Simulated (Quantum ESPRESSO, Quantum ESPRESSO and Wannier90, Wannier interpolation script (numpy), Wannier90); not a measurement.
**Hall response across a series of ordered alloys, starting from FeNi**

Aim: follow the Hall response as one element replaces the other on one lattice, starting from FeNi.

Main program and level: Quantum ESPRESSO and Wannier90; PBE, plane waves, spinors with spin–orbit coupling; Wannier interpolation.

**1. Set-up**

The structure is tetragonal, space group P4/mmm (No. 123). The conventional cell has a = 2.523 Å, b = 2.523 Å, c = 3.568 Å, α = 90.00°, β = 90.00°, γ = 90.00°. Ni has 8 Fe at 2.52 Å and 4 Ni at 2.52 Å nearest. Nearest to Fe lie 8 Ni at 2.52 Å and 4 Fe at 2.52 Å. ordered fcc cell at the summed volumes of the elements. Farther neighbours are not listed.

Ordered fcc cell at the summed volumes of the elements.

 

**2. SCF on spinors, Quantum ESPRESSO**

Without spin–orbit coupling the anomalous Hall conductivity of a collinear magnet vanishes, so the run uses two-component states. It also sets the energy scale for the windows of the Wannier step. With the coupling on, the direction of the moments lowers the symmetry and decides which components may be finite.

Starting order: parallel moments, majority spin along (0.00, 0.00, 1.00).

Input file scf.in:

```
&control
  calculation = 'scf', prefix = 'w', outdir = './tmp', pseudo_dir = './pseudo'
/
&system
  ibrav = 0, nat = 2, ntyp = 2
  ecutwfc = 83
  occupations = 'smearing', smearing = 'fd', degauss = 0.003675
  nbnd = 55
  noncolin = .true., lspinorb = .true.
  starting_magnetization(1) = 0.067, angle1(1) = 0.0000, angle2(1) = 0.0000
  starting_magnetization(2) = 0.244, angle1(2) = 0.0000, angle2(2) = 0.0000
/
&electrons
  conv_thr = 1e-09, mixing_beta = 0.4, mixing_mode = 'plain', electron_maxstep = 100
/
CELL_PARAMETERS angstrom
 2.52327418 0.00000000 0.00000000
 0.00000000 2.52327418 0.00000000
 0.00000000 0.00000000 3.56844856
ATOMIC_SPECIES
 Ni 1.0 Ni.upf
 Fe 1.0 Fe.upf
ATOMIC_POSITIONS crystal
 Ni 0.00000000 0.00000000 0.00000000
 Fe 0.50000000 0.50000000 0.50000000
K_POINTS automatic
 8 8 6 0 0 0
```

Launch:

```
$ OMP_NUM_THREADS=1 mpirun -n 8 pw.x -nk 8 -in scf.in > scf.out
```

Output:

```text
[excerpt: banner, timings and solver notes left out]
Program PWSCF v.7.5 starts
     bravais-lattice index     =            0
     lattice parameter (alat)  =       4.7683  a.u.
     unit-cell volume          =     153.3222 (a.u.)^3
     number of atoms/cell      =            2
     number of atomic types    =            2
     number of electrons       =        34.00
     number of Kohn-Sham states=           55
[...]
Called by *egterg:
     Called by h_psi:
                                        0.00s GPU  (     381 calls)
     General routines
     Parallel routines
=------------------------------------------------------------------------------=
   JOB DONE.
=------------------------------------------------------------------------------=
=------------------------------------------------------------------------------=
   JOB DONE.
=------------------------------------------------------------------------------=
[key lines of the parts left out:]
total magnetization       =     0.00    -0.00     3.38 Bohr mag/cell
!    total energy              =    -586.19194295 Ry
the Fermi energy is    18.2528 ev
convergence has been achieved in  13 iterations
```

Wall time 38 s (8 MPI ranks of Arm Neoverse V1, shared host).

Numbers from this step:

* Fermi energy: 18.25 eV
* magnetization: 0, 0, 3.38 μB
* absolute magnetization: 3.69 μB

The run ends ferromagnetic, in the typed pattern.

**3. Non-self-consistent run**

This interface needs every point of a uniform mesh, without symmetry, and many empty states for the outer window.

Input file nscf.in:

```
&control
  calculation = 'nscf', prefix = 'w', outdir = './tmp', pseudo_dir = './pseudo', verbosity = 'low'
/
&system
  ibrav = 0, nat = 2, ntyp = 2
  ecutwfc = 83
  occupations = 'smearing', smearing = 'fd', degauss = 0.003675
  nbnd = 90
  noncolin = .true., lspinorb = .true.
  starting_magnetization(1) = 0.067, angle1(1) = 0.0000, angle2(1) = 0.0000
  starting_magnetization(2) = 0.244, angle1(2) = 0.0000, angle2(2) = 0.0000
  nosym = .true., noinv = .true.
/
&electrons
  conv_thr = 1e-09, mixing_beta = 0.4, mixing_mode = 'plain', electron_maxstep = 100, diago_full_acc = .true.
/
CELL_PARAMETERS angstrom
 2.52327418 0.00000000 0.00000000
 0.00000000 2.52327418 0.00000000
 0.00000000 0.00000000 3.56844856
ATOMIC_SPECIES
 Ni 1.0 Ni.upf
 Fe 1.0 Fe.upf
ATOMIC_POSITIONS crystal
 Ni 0.00000000 0.00000000 0.00000000
 Fe 0.50000000 0.50000000 0.50000000
K_POINTS crystal
100
 0.0000000000 0.0000000000 0.0000000000 0.01000000
 0.0000000000 0.0000000000 0.2500000000 0.01000000
 0.0000000000 0.0000000000 0.5000000000 0.01000000
 ... (the rest of the uniform mesh)
```

Launch:

```
$ OMP_NUM_THREADS=1 mpirun -n 8 pw.x -nk 8 -in nscf.in > nscf.out
```

Output:

```text
[excerpt: banner, timings and solver notes left out]
[banner, memory and clock lines left out]
     bravais-lattice index     =            0
     lattice parameter (alat)  =       4.7683  a.u.
     unit-cell volume          =     153.3222 (a.u.)^3
     number of atoms/cell      =            2
     number of atomic types    =            2
     number of electrons       =        34.00
     number of Kohn-Sham states=           90
     kinetic-energy cutoff     =      83.0000  Ry
     charge density cutoff     =     332.0000  Ry
[...]
new r_m :   0.4125 (alat units)  1.9669 (a.u.) for type    2
     The potential is recalculated from file :
     ./tmp/w.save/charge-density
     Starting wfcs are   40 randomized atomic wfcs +   50 random wfcs
     Band Structure Calculation
     End of band structure calculation
     Number of k-points >= 100: set verbosity='high' to print the bands.
     the Fermi energy is    18.3430 ev
     (compare with:    18.2528 eV, computed in scf)
     XML data file, pseudopotentials, collected wavefunctions
                                        0.00s GPU  (     469 calls)
                                        0.00s GPU  (     469 calls)
```

Elapsed: 62 s, on 8 MPI ranks; 8.3 min of CPU time.

**4. Overlaps, projections and spin matrices**

Overlaps between neighbouring points give spreads and the position operator; the spin matrices serve the spin current.

Input file pw2wan.in:

```
&inputpp
  outdir = './tmp', prefix = 'w', seedname = 'w'
  write_mmn = .true., write_amn = .true., write_spn = .true., spn_formatted = .true.
/
```

Launch:

```
$ OMP_NUM_THREADS=1 mpirun -n 8 pw2wannier90.x -in pw2wan.in > pw2wannier90.out
```

Output:

```text
[excerpt: banner, timings and solver notes left out]
[banner, memory and clock lines left out]
     Reading nscf_save data
     ./tmp/w.save/
     IMPORTANT: XC functional enforced from input :
     Exchange-correlation= PBE
                           (   1   4   3   4   0   0   0)
     Any further DFT definition will be discarded
     Please, verify this is what you really want
     Reading collected, re-writing distributed wavefunctions
      Spin CASE ( non-collinear )
  Wannier mode is: standalone
  -----------------
  *** Reading nnkp
  -----------------
[...]
0.000000    0.000000    0.000000  1  1  1    1.000000
[... cut ...]
  *** Compute  A projections
  Number of local k points =      100
  AMN calculated
  ---------------
  *** Compute  M
  ---------------
  Number of local k points =      100
  MMN calculated
  ------------------
  *** Compute  Spin
  ------------------
  Number of local k points =      100
  SPIN calculated
  *** Orbital terms are not computed
  *** SHC terms are not computed
  ----------------
  *** Write bands
  ----------------
  *** Plot info is not printed
  *** Parity info is not printed
  ------------
  *** Stop pp
  ------------
     Internal routines:
     Internal routines:
```

Run time: 19 s. Hardware: 8 MPI ranks.

**5. Wannier90**

The subspace is chosen for smoothness across the zone with the frozen states kept; with no localisation steps the functions are the projections of the trial orbitals on that subspace.

Input file w.win:

```
num_wann = 36
num_bands = 74
exclude_bands = 1-16
dis_win_max = 70.66
dis_froz_max = 21.25
dis_num_iter = 40
dis_conv_tol = 1e-7
dis_mix_ratio = 0.8
num_iter = 0
conv_tol = 1e-6
conv_window = 4
num_print_cycles = 50
guiding_centres = true
spinors = true
spn_formatted = true
write_u_matrices = true
begin projections
f=0.000000,0.000000,0.000000:s;p;d
f=0.500000,0.500000,0.500000:s;p;d
end projections
begin unit_cell_cart
ang
 2.52327418 0.00000000 0.00000000
 0.00000000 2.52327418 0.00000000
 0.00000000 0.00000000 3.56844856
end unit_cell_cart
begin atoms_frac
Ni 0.00000000 0.00000000 0.00000000
Fe 0.50000000 0.50000000 0.50000000
end atoms_frac
mp_grid = 5 5 4
begin kpoints
 0.0000000000 0.0000000000 0.0000000000
 0.0000000000 0.0000000000 0.2500000000
 0.0000000000 0.0000000000 0.5000000000
 ... (the rest of the uniform mesh)
end kpoints
```

Launch:

```
$ OMP_NUM_THREADS=1 mpirun -n 8 wannier90.x w > wannier90.out
```

Output:

```text
[excerpt: banners, tables of k-points and intermediate centres left out]
                                    SYSTEM
                                    ------
                              Lattice Vectors (Ang)
                    a_1     2.523274   0.000000   0.000000
                    a_2     0.000000   2.523274   0.000000
                    a_3     0.000000   0.000000   3.568449
                   Unit Cell Volume:      22.72000  (Ang^3)
                        Reciprocal-Space Vectors (Ang^-1)
                    b_1     2.490092   0.000000   0.000000
[...]
 All done: wannier90 exiting
```

Wannier90's subspace iteration was stopped at its cap, which is common practice; the check of the interpolation is the first test of the model.

This step gave:

```
gauge-invariant spread : 18.56 Å²
diagonal spread        : 1.11e-5 Å²
off-diagonal spread    : 15.60 Å²
total spread           : 34.16 Å²
```

Interpolated by postw90 (geninterp) along a path through the zone, the model misses the run's bands near the Fermi energy by 19 meV r.m.s. (261 meV at most).

**6. Interpolation on dense meshes**

Now the model is summed over the zone. Several meshes show the convergence; the finer ones use the symmetry of the state to skip equivalent points.

A script takes Wannier90's subspace and gauge as they are, with no iterations of its own, and reads the exact spin matrices. Pairs of states closer than 0.02 eV are damped in the spin and orbital sums (the key broadening serves the optics alone). Meshes are rounded to multiples of the Wannier mesh, and the results are averaged over the point group, which imposes its zeros and equalities. Vectors are given as (σ_yz, σ_zx, σ_xy). The axis is that of the majority spin, which the programs print as a positive magnetization (up less down electrons); the magnetic moment of electrons points against their spin, so papers that count along it give the other sign.

Input file berry.in:

```
seed = w
model = wannier90
reduce_mesh = true
fermi_energy = 18.25282
temperature = 300
threads = 8
electrons = 18
moments = 0.000 -0.000 0.710  -0.000 0.000 2.768
meshes = 35 35 28  80 80 64  120 120 96
outer_window = 9.24 70.66
frozen_window = 9.24 21.25
broadening = 0.05
plane = -0.5 -0.5 -0.0  1 0 0  0 1 0
plane_points = 61
node_window = 0.2
node_mesh = 14
```

Launch:

```
$ python berry.py berry.in
```

Output:

```text
Wannier interpolation of Berry-phase quantities

 bands 74, functions 36, k-points 100 (5 5 4), neighbours 6
 states in the outer window: 64 to 73; frozen: 20 to 24
 subspace: Omega_I = 18.5607 A^2 [...]; least singular value of the projections 2.62e-01; [...]; share on the trial orbitals 0.9799
 total spread 34.1597 A^2
   n      centre (A)                     spread (A^2)
   1    0.0000    0.0000    0.0000     1.5035
   2    0.0000    0.0000    0.0000     1.4708
   3    0.0000    0.0000    0.0000     1.4520
   4    0.0000    0.0000    0.0000     1.4246
   5    0.0000    0.0000    0.0000     1.4179
   6    0.0000    0.0000    0.0000     1.4088
[...]
sums are averaged over 16 operations of the point group (8 with time reversal)
 Fermi level of the model for 18 electrons at 300 K: 18.3187 eV (+66 meV from the typed one)
 model ready after 11 s

 anomalous Hall conductivity at the Fermi level (S/cm)
   mesh            T = 0: yz          zx          xy    |  T: yz          zx          xy       seconds   points summed
   35   35   28          0.0         0.0      -321.8  |         0.0         0.0      -152.4      12.7     34300
   80   80   64          0.0         0.0      -107.4  |         0.0         0.0      -148.5      15.2     40500
  120  120   96          0.0         0.0      -147.3  |         0.0         0.0      -156.2      43.5    118300
 mesh 35 35 28: spin Hall z:xy x:yz y:zx     120.7     187.0     193.5; orbital    1302.8    1783.4    1518.4; Nernst   0.000   0.000  -0.758
 mesh 80 80 64: spin Hall z:xy x:yz y:zx     116.3     276.9     169.6; orbital    1308.9    1818.0    1526.3; Nernst   0.000   0.000  -0.238
 mesh 120 120 96: spin Hall z:xy x:yz y:zx     116.4     261.4     178.6; orbital    1302.7    1805.7    1520.3; Nernst   0.000   0.000  -0.297
 largest part removed by the averaging on the shifted mesh 35 35 28 (noise of model and mesh): ahc 28, shc 79, ohc 25

 at the Fermi level, T = 300 K: states below 18.000, density of states 1.286 /eV a cell
 anomalous Nernst conductivity yz zx xy (A/(m K)):     0.000     0.000    -0.297
 plasma energies xx yy zz (eV):    6.648    6.648    6.207
 spin moment of the model (muB):    0.000    0.000    3.343
 orbital moment about the atoms (muB):   0.0000   0.0000   0.1067
 spin Hall conductivity ((hbar/e) S/cm); rows current, columns field
   x         0.0        0.0        0.0
             0.0        0.0      261.4
             0.0     -178.6        0.0
   y         0.0        0.0     -261.4
             0.0        0.0        0.0
           178.6        0.0        0.0
   z         0.0      116.4        0.0
          -116.4        0.0        0.0
             0.0        0.0        0.0
 orbital (atom-centred) Hall conductivity ((hbar/e) S/cm); rows current, columns field
   x         0.0        0.0        0.0
             0.0        0.0     1805.7
             0.0    -1520.3        0.0
   y         0.0        0.0    -1805.7
             0.0        0.0        0.0
          1520.3        0.0        0.0
   z         0.0     1302.7        0.0
         -1302.7        0.0        0.0
             0.0        0.0        0.0
[...]
curvature map on 61 x 61 points: largest |Omega| x y z (A^2)        0.0        0.0        5.4

 touching points of neighbouring bands within 0.2 eV: 6 found (8 s; the search isn't exhaustive)
    k (fractional)              lower band  E-EF (eV)  Chern number
  -0.4996  -0.1419   0.0000       17       0.009 line or unresolved
  -0.1419  -0.4996   0.0000       17       0.009 line or unresolved
   0.1485  -0.4720   0.0000       17       0.048 line or unresolved
  -0.4720   0.1485   0.0000       17       0.048 line or unresolved
   0.1463  -0.4312   0.0000       17      -0.022 line or unresolved
  -0.4312   0.1463   0.0000       17      -0.022 line or unresolved

 done after 98 s
```

Elapsed: 98 s, on 8 threads; peak memory 0.47 GiB; 11 min of CPU time.

Counting electrons on the dense mesh moves the Fermi energy by +66 meV from the typed one; the mesh and smearing of the self-consistent run and the miss of the model all enter. All sums of the script use the moved value.

The model follows the run's bands within 1.5 eV of the Fermi energy to 19 meV r.m.s. and 261 meV at worst, inside the 50 and 400 meV that were set as limits.

On the meshes from coarse to fine the Hall conductivity along the spin axis at 300 K reads -152, -149 and -156 S/cm. The last step changes it by about 5 %.

On the meshes from coarse to fine the spin Hall component z:xy at 300 K reads 121, 116 and 116 (hbar/e) S/cm. The last step changes it by under 1 %, so at the Fermi energy the sum has settled for this model.

T = 300 K, mesh [120, 120, 96]. Table of anomalous Hall conductivity, xy by shift of the Fermi energy, zero at the neutral filling:

shift of the Fermi energy (eV), anomalous Hall conductivity, xy (S/cm) and a bar from the least value:
```
    -1.50         62 #########################
    -1.40        686 ##############################
    -1.35        568 #############################
    -1.25         92 #########################
    -1.20       -414 #####################
    -1.10      -2562 ####
    -1.00      -3107 
    -0.95      -2692 ###
    -0.85      -2489 #####
    -0.75      -1316 ##############
    -0.70       -862 ##################
    -0.60       -807 ##################
    -0.55       -816 ##################
    -0.45       -807 ##################
    -0.35       -504 #####################
    -0.30       -379 ######################
    -0.20       -274 ######################
    -0.10       -200 #######################
    -0.05       -176 #######################
     0.00       -156 #######################
     0.05       -135 ########################
     0.10       -113 ########################
     0.20        -95 ########################
     0.30        -58 ########################
     0.35        -29 ########################
     0.45         53 #########################
     0.55        288 ###########################
     0.60        307 ###########################
     0.70        360 ###########################
     0.75        492 ############################
     0.85        404 ############################
     0.95        -86 ########################
     1.00       -218 #######################
     1.10        301 ###########################
     1.20        499 #############################
     1.25        384 ############################
     1.35        -63 ########################
     1.40       -194 #######################
     1.50         30 #########################
```

T = 300 K, mesh [120, 120, 96]. Table of spin Hall conductivity, z:xy by shift of the Fermi energy, zero at the neutral filling:

```tsv
shift of the Fermi energy (eV)	spin Hall conductivity, z:xy ((hbar/e) S/cm)
-1.50	-256
-1.40	120
-1.35	261
-1.25	386
-1.20	559
-1.10	940
-1.00	792
-0.95	621
-0.85	608
-0.75	565
-0.70	491
-0.60	306
-0.55	224
-0.45	164
-0.35	164
-0.30	158
-0.20	142
-0.10	130
-0.05	124
0.00	116
0.05	110
0.10	104
0.20	90
0.30	80
0.35	77.1
0.45	98.1
0.55	178
0.60	209
0.70	292
0.75	336
0.85	336
0.95	47
1.00	-44.1
1.10	178
1.20	278
1.25	219
1.35	15.1
1.40	-46.6
1.50	43.3
```

**7. SCF on spinors, Quantum ESPRESSO**

The next member (share of Ni 3/4) is run with the same steps, on meshes that follow the cell.

Starting order: parallel moments, majority spin along (0.00, 0.00, 1.00).

Input file scf.in:

```
&control
  calculation = 'scf', prefix = 'w', outdir = './tmp', pseudo_dir = './pseudo'
/
&system
  ibrav = 0, nat = 4, ntyp = 2
  ecutwfc = 83
  occupations = 'smearing', smearing = 'fd', degauss = 0.003675
  nbnd = 107
  noncolin = .true., lspinorb = .true.
  starting_magnetization(1) = 0.244, angle1(1) = 0.0000, angle2(1) = 0.0000
  starting_magnetization(2) = 0.067, angle1(2) = 0.0000, angle2(2) = 0.0000
/
&electrons
  conv_thr = 1e-09, mixing_beta = 0.4, mixing_mode = 'plain', electron_maxstep = 100
/
CELL_PARAMETERS angstrom
 3.54632298 0.00000000 0.00000000
 0.00000000 3.54632298 0.00000000
 0.00000000 0.00000000 3.54632298
ATOMIC_SPECIES
 Fe 1.0 Fe.upf
 Ni 1.0 Ni.upf
ATOMIC_POSITIONS crystal
 Fe 0.00000000 0.00000000 0.00000000
 Ni 0.50000000 0.50000000 0.00000000
 Ni 0.50000000 0.00000000 0.50000000
 Ni 0.00000000 0.50000000 0.50000000
K_POINTS automatic
 6 6 6 0 0 0
```

Launch:

```
$ OMP_NUM_THREADS=1 mpirun -n 8 pw.x -nk 8 -in scf.in > scf.out
```

Output:

```text
[excerpt: banner, timings and solver notes left out]
[banner, memory and clock lines left out]
     bravais-lattice index     =            0
     lattice parameter (alat)  =       6.7016  a.u.
     unit-cell volume          =     300.9757 (a.u.)^3
     number of atoms/cell      =            4
     number of atomic types    =            2
     number of electrons       =        70.00
[...]
xc contribution           =    -164.11691009 Ry
     ewald contribution        =    -839.08884999 Ry
     total magnetization       =    -0.00     0.00     4.93 Bohr mag/cell
     absolute magnetization    =     5.50 Bohr mag/cell
     convergence has been achieved in  15 iterations
     XML data file, charge density, pseudopotentials, collected wavefunctions
                                        0.00s GPU  (     238 calls)
                                        0.00s GPU  (     238 calls)
[key lines of the parts left out:]
!    total energy              =   -1257.27695321 Ry
the Fermi energy is    18.5768 ev
```

The job ended after 2 min (8 MPI ranks; 16 min of CPU time).

This step gave:

* Fermi energy: 18.58 eV
* magnetization: 0, 0, 4.93 μB
* absolute magnetization: 5.5 μB

The run ends ferromagnetic, in the typed pattern.

[end of part 1 of 3]

[Logs and program files are shortened in this print: banners, set-up blocks, solver, clock and traceback lines can be left out without a mark of their own.]

[Logs are printed without paths, hosts, clocks, repeated set-up lines and the standing remarks that a program may print on its own settings, such as how far it seeks lower states.]

[Hosts, paths, dates, database ids (printed as entryN), source tags and the programs' standing remarks are cut or masked in the printed files.]

[Where a cell is said to come from a database of computed structures, the database is the Materials Project.]

[Lattice constants of own cells that a recipe calls measured were typed without a cited source.]
